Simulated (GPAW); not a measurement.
# Work function of Cl/Au(111) at several levels, part 2 of 3

Wanted: work functions and dipole of Cl/Au(111), with the cost of each level.

GPAW 26.7.0; GPAW, PAW setups; slab in vacuum, relaxation (the session's first sound run).

So far, upper work function (eV): step 2 (relaxation) 6.59; step 3 (the slab's potential) 6.59.

### Step 4. Self-consistent run: xc = "RPBE"

The same geometry under RPBE, to see how far the functional moves the levels against the vacuum.

run.py reads:

```python
import json
import numpy as np
from ase import Atoms
from gpaw import GPAW, PW

slab = Atoms(
    ['Au', 'Au', 'Au', 'Au', 'Cl'],
    positions=[
        [0.00000, 0.00000, 9.00000],
        [1.44250, 0.83283, 11.35559],
        [2.88500, 1.66565, 13.82573],
        [-0.00000, -0.00000, 16.27845],
        [1.44250, 0.83283, 18.75025]],
    cell=[[2.885, 0.0, 0.0], [1.4425, 2.49848, 0.0], [0.0, 0.0, 26.92972]],
    pbc=[True, True, False])

slab.calc = GPAW(mode=PW(400), xc='RPBE', kpts={'size': (13, 13, 1), 'gamma': True},
                 occupations={'name': 'fermi-dirac', 'width': 0.1}, nbands='160%',
                 convergence={'density': 1e-05}, maxiter=200,
                 poissonsolver={'dipolelayer': 'xy'},
                 symmetry={'tolerance': 1e-3}, txt='slab.txt')
result = {}
energy = slab.get_potential_energy()
fermi = slab.calc.get_fermi_level()
v = slab.calc.get_electrostatic_potential().mean((0, 1)) - fermi
n = slab.calc.get_pseudo_density().mean((0, 1))
L = slab.cell[2, 2]
z = np.arange(len(v)) * L / len(v)
low, high = slab.positions[:, 2].min(), slab.positions[:, 2].max()
below, above = np.interp([low - 6.8, high + 6.8], z, v)
slopes = [np.interp(x, z, np.gradient(v, z)) for x in (low - 6.8, high + 6.8)]
eps = np.array([[slab.calc.get_eigenvalues(k, s) for k in range(len(slab.calc.get_ibz_k_points()))]
                for s in range(slab.calc.get_number_of_spins())]) - fermi
top, bottom = eps[eps < 0].max(), eps[eps > 0].min()
dipole = slab.get_dipole_moment()[2]
print(f'energy {energy:.4f} eV, Fermi level {fermi:.4f} eV, dipole {dipole:.5f} e A')
print(f'potential 6.8 A off the faces, from the Fermi level: lower {below:.4f} eV, upper {above:.4f} eV')
print(f'slope of the potential there: lower {slopes[0]:.5f}, upper {slopes[1]:.5f} eV/A')
print(f'nearest levels on the mesh: {top:.4f} and {bottom:.4f} eV')
print('magnetic moment', round(slab.get_magnetic_moment(), 3))
result.update(energy=energy, fermi=fermi, dipole=dipole, below=below, above=above, slopes=slopes, edges=[top, bottom],
              z=z.tolist(), v=v.tolist(), n=n.tolist(), positions=slab.positions.tolist(),
              forces=slab.get_forces(apply_constraint=False).tolist(), moments=slab.get_magnetic_moments().tolist())
json.dump(result, open('result.json', 'w'))
```

On the command line:

```console
$ OMP_NUM_THREADS=1 OPENBLAS_NUM_THREADS=1 python run.py
```

What it wrote:

```text
energy -10.6641 eV, Fermi level 0.7540 eV, dipole -0.06010 e A
potential 6.8 A off the faces, from the Fermi level: lower 4.9945 eV, upper 6.4990 eV
slope of the potential there: lower -0.00005, upper -0.00004 eV/A
nearest levels on the mesh: -0.0134 and 0.0241 eV
magnetic moment 0.0
```

Run time: 92 s. Hardware: 1 thread of Arm Neoverse V1, shared host; peak memory 0.23 GiB.

This step gave:

* dipole along the normal: -0.06010 e·Å
* levels nearest the Fermi level on the mesh: -0.01342, 0.02410 eV from the Fermi level
* upper work function: 6.499 eV
* lower work function: 4.995 eV

Electrostatic potential energy of an electron (without an applied field's), less the Fermi level, planar mean against z:

```
z (Å)  electrostatic potential energy of an electron (without an applied field's), less the Fermi level, planar mean (eV)
  0.0                                                                                                                5.75
  0.5                                                                                                                4.99
  1.0                                                                                                                4.99
  1.5                                                                                                                4.99
  2.0                                                                                                                4.99
  2.5                                                                                                                4.99
  3.0                                                                                                                4.99
  3.5                                                                                                                4.99
  4.0                                                                                                                4.99
  4.5                                                                                                                4.99
  5.0                                                                                                                4.99
  5.5                                                                                                                4.99
  6.0                                                                                                                4.98
  6.5                                                                                                                4.93
  7.0                                                                                                                4.74
  7.5                                                                                                                4.00
  8.0                                                                                                               0.842
  8.5                                                                                                               -10.8
  9.0                                                                                                               -23.2
  9.5                                                                                                               -11.1
 10.0                                                                                                              -0.390
 10.5                                                                                                               -2.28
 11.0                                                                                                               -16.3
 11.5                                                                                                               -22.1
 12.0                                                                                                               -6.72
 12.5                                                                                                               0.831
 13.0                                                                                                               -2.50
 13.5                                                                                                               -17.1
 14.0                                                                                                               -21.5
 14.5                                                                                                               -5.87
 15.0                                                                                                               0.952
 15.5                                                                                                               -3.16
 16.0                                                                                                               -18.4
 16.5                                                                                                               -20.2
 17.0                                                                                                               -4.44
 17.5                                                                                                                2.41
 18.0                                                                                                               0.823
 18.5                                                                                                               -15.2
 19.0                                                                                                               -15.0
 19.5                                                                                                                1.73
 20.0                                                                                                                5.63
 20.5                                                                                                                6.34
 21.0                                                                                                                6.47
 21.5                                                                                                                6.49
 22.0                                                                                                                6.50
 22.5                                                                                                                6.50
 23.0                                                                                                                6.50
 23.5                                                                                                                6.50
 24.0                                                                                                                6.50
 24.5                                                                                                                6.50
 25.0                                                                                                                6.50
 25.5                                                                                                                6.50
 26.0                                                                                                                6.50
 26.5                                                                                                                6.50
```

The pseudo valence density, planar mean oscillates, so the rows of the table below give means over windows of 2.37 Å about each position, cut where the curve ends. Its maxima inside the range that stand out by 2 % of the span (Å: e/Å³): 9.0: 1.26, 11.4: 1.27, 13.8: 1.28, 16.4: 1.24, 18.5: 0.630, 19.0: 0.625. Its minima: 10.1: 0.248, 12.5: 0.216, 15.1: 0.214, 17.5: 0.163, 18.7: 0.579.

Table of pseudo valence density, planar mean by z; means over each step:

```
z (Å)  pseudo valence density, planar mean (e/Å³)
 3.56                                      4.2e-6
 5.93                                     0.00219
 8.29                                       0.526
10.67                                       0.647
13.04                                       0.613
15.41                                       0.614
17.77                                       0.430
20.14                                       0.152
22.52                                      8.1e-5
```

Force by atom:

```
atom  x (eV/Å)  y (eV/Å)  z (eV/Å)   size
 Au1     0.000     0.000    -0.746  0.746
 Au2     0.000     0.000     0.616  0.616
 Au3     0.000     0.000    -0.026  0.026
 Au4     0.000     0.000     0.004  0.004
 Cl5     0.000     0.000     0.150  0.150
```

The upper face's work function is 6.499 eV, against 6.589 eV in the first plane-wave PBE run at this geometry.

### Step 5. Self-consistent run: xc = "revPBE"

The same geometry under revPBE, to see how far the functional moves the levels against the vacuum.

run.py: that of step 4 with these lines changed.

```diff
@@ -16,3 +16,3 @@
 
-slab.calc = GPAW(mode=PW(400), xc='RPBE', kpts={'size': (13, 13, 1), 'gamma': True},
+slab.calc = GPAW(mode=PW(400), xc='revPBE', kpts={'size': (13, 13, 1), 'gamma': True},
                  occupations={'name': 'fermi-dirac', 'width': 0.1}, nbands='160%',
```

What it wrote:

```text
energy -11.0742 eV, Fermi level 0.7344 eV, dipole -0.05907 e A
potential 6.8 A off the faces, from the Fermi level: lower 5.0172 eV, upper 6.4958 eV
slope of the potential there: lower -0.00005, upper -0.00004 eV/A
nearest levels on the mesh: -0.0148 and 0.0243 eV
magnetic moment 0.0
```

Elapsed: 93 s, on 1 thread; peak memory 0.23 GiB.

Numbers from this step:

```
dipole along the normal                    : -0.05907 e·Å
levels nearest the Fermi level on the mesh : -0.01481, 0.02433 eV from the Fermi level
upper work function                        : 6.496 eV
lower work function                        : 5.017 eV
```

The upper face's work function is 6.496 eV, against 6.589 eV in the first plane-wave PBE run at this geometry.

### Step 6. OptPBE vdW: xc = "optPBE-vdW"

The same geometry under optPBE-vdW, to see how far the functional moves the levels against the vacuum (the van der Waals functionals take revPBE setups).

run.py: that of step 5 with these lines changed.

```diff
@@ -16,3 +16,3 @@
 
-slab.calc = GPAW(mode=PW(400), xc='revPBE', kpts={'size': (13, 13, 1), 'gamma': True},
+slab.calc = GPAW(mode=PW(400), xc='optPBE-vdW', kpts={'size': (13, 13, 1), 'gamma': True},
                  occupations={'name': 'fermi-dirac', 'width': 0.1}, nbands='160%',
```

What it wrote:

```text
energy -83.8248 eV, Fermi level 0.5329 eV, dipole -0.05966 e A
potential 6.8 A off the faces, from the Fermi level: lower 5.3236 eV, upper 6.8170 eV
slope of the potential there: lower -0.00005, upper -0.00004 eV/A
nearest levels on the mesh: -0.0504 and 0.0051 eV
magnetic moment 0.0
```

Elapsed: 94 s, on 1 thread; peak memory 0.36 GiB.

This step gave:

```
dipole along the normal                    : -0.05966 e·Å
levels nearest the Fermi level on the mesh : -0.05040, 0.005091 eV from the Fermi level
upper work function                        : 6.817 eV
lower work function                        : 5.324 eV
```

The electrostatic potential energy of an electron (without an applied field's), less the Fermi level, planar mean oscillates, so the rows of the table below give means over windows of 2.48 Å about each position, cut where the curve ends. Its maxima inside the range that stand out by 2 % of the span (Å: eV): 10.1: 0.270, 12.6: 1.00, 15.1: 1.07, 17.7: 2.96. Its minima: 9.0: -23.1, 11.3: -23.3, 13.8: -23.3, 16.3: -23.2, 18.7: -22.2.

Electrostatic potential energy of an electron (without an applied field's), less the Fermi level, planar mean against z; means over each step:

z (Å), electrostatic potential energy of an electron (without an applied field's), less the Fermi level, planar mean (eV) and a bar from the least value:
```
     1.24        5.4 ###########################
     3.72        5.3 ###########################
     6.20        5.2 ###########################
     8.68       -8.4 ##
    11.16       -9.4 
    13.64       -9.2 
    16.12       -9.0 #
    18.60       -4.9 ########
    21.08        6.6 ##############################
    23.56        6.8 ##############################
    26.04        6.8 ##############################
```

The upper face's work function is 6.817 eV, against 6.589 eV in the first plane-wave PBE run at this geometry.

### Step 7. Self-consistent run: xc = "vdW-DF2"

The same geometry under vdW-DF2, to see how far the functional moves the levels against the vacuum (the van der Waals functionals take revPBE setups).

run.py: that of step 6 with these lines changed.

```diff
@@ -16,3 +16,3 @@
 
-slab.calc = GPAW(mode=PW(400), xc='optPBE-vdW', kpts={'size': (13, 13, 1), 'gamma': True},
+slab.calc = GPAW(mode=PW(400), xc='vdW-DF2', kpts={'size': (13, 13, 1), 'gamma': True},
                  occupations={'name': 'fermi-dirac', 'width': 0.1}, nbands='160%',
```

What it wrote:

```text
energy -683.6492 eV, Fermi level 0.5419 eV, dipole -0.06165 e A
potential 6.8 A off the faces, from the Fermi level: lower 5.4666 eV, upper 7.0098 eV
slope of the potential there: lower -0.00010, upper -0.00003 eV/A
nearest levels on the mesh: -0.0548 and 0.0195 eV
magnetic moment 0.0
```

Wall time 3.3 min (1 thread); peak memory 0.36 GiB.

This step gave:

| Property | Result |
| --- | --- |
| dipole along the normal | -0.06165 e·Å |
| levels nearest the Fermi level on the mesh | -0.05481, 0.01951 eV from the Fermi level |
| upper work function | 7.010 eV |
| lower work function | 5.467 eV |

The upper face's work function is 7.010 eV, against 6.589 eV in the first plane-wave PBE run at this geometry.

### Step 8. Self-consistent run: xc = "LDA"

The same geometry under LDA, to see how far the functional moves the levels against the vacuum.

run.py: that of step 7 with these lines changed.

```diff
@@ -16,3 +16,3 @@
 
-slab.calc = GPAW(mode=PW(400), xc='vdW-DF2', kpts={'size': (13, 13, 1), 'gamma': True},
+slab.calc = GPAW(mode=PW(400), xc='LDA', kpts={'size': (13, 13, 1), 'gamma': True},
                  occupations={'name': 'fermi-dirac', 'width': 0.1}, nbands='160%',
```

What it wrote:

```text
energy -18.3681 eV, Fermi level 0.2890 eV, dipole -0.04869 e A
potential 6.8 A off the faces, from the Fermi level: lower 5.5977 eV, upper 6.8159 eV
slope of the potential there: lower -0.00004, upper -0.00003 eV/A
nearest levels on the mesh: -0.0265 and 0.0258 eV
magnetic moment 0.0
```

Elapsed: 96 s, on 1 thread; peak memory 0.23 GiB.

Numbers from this step:

```yaml
dipole_along_the_normal: -0.04869 e·Å
levels_nearest_the_fermi_level_on_the_mesh: -0.02651, 0.02575 eV from the Fermi level
upper_work_function: 6.816 eV
lower_work_function: 5.598 eV
```

The upper face's work function is 6.816 eV, against 6.589 eV in the first plane-wave PBE run at this geometry.

### Step 9. Real-space grid: mode = "fd"

A real-space grid is a second complete basis, so it checks the plane-wave result.

run.py: that of step 8 with these lines changed.

```diff
@@ -3,3 +3,3 @@
 from ase import Atoms
-from gpaw import GPAW, PW
+from gpaw import GPAW
 
@@ -16,3 +16,3 @@
 
-slab.calc = GPAW(mode=PW(400), xc='LDA', kpts={'size': (13, 13, 1), 'gamma': True},
+slab.calc = GPAW(mode='fd', h=0.18, xc='PBE', kpts={'size': (13, 13, 1), 'gamma': True},
                  occupations={'name': 'fermi-dirac', 'width': 0.1}, nbands='160%',
```

What it wrote:

```text
energy -13.6420 eV, Fermi level -5.8826 eV, dipole -0.05628 e A
potential 6.8 A off the faces, from the Fermi level: lower 5.1741 eV, upper 6.5910 eV
slope of the potential there: lower -0.00000, upper 0.00000 eV/A
nearest levels on the mesh: -0.0163 and 0.0252 eV
magnetic moment 0.0
```

Elapsed: 4.5 min, on 1 thread; peak memory 0.61 GiB.

This step gave:

* dipole along the normal: -0.05628 e·Å
* levels nearest the Fermi level on the mesh: -0.01631, 0.02523 eV from the Fermi level
* upper work function: 6.591 eV
* lower work function: 5.174 eV

The upper face's work function is 6.591 eV, against 6.589 eV in the first plane-wave PBE run at this geometry.

(Continued in part 3 of 3.)

[Logs are printed without paths, hosts, clocks, repeated set-up lines and the standing remarks that a program may print on its own settings, such as how far it seeks lower states.]

[Hosts, paths, dates, database ids (printed as entryN), source tags and the programs' standing remarks are cut or masked in the printed files.]
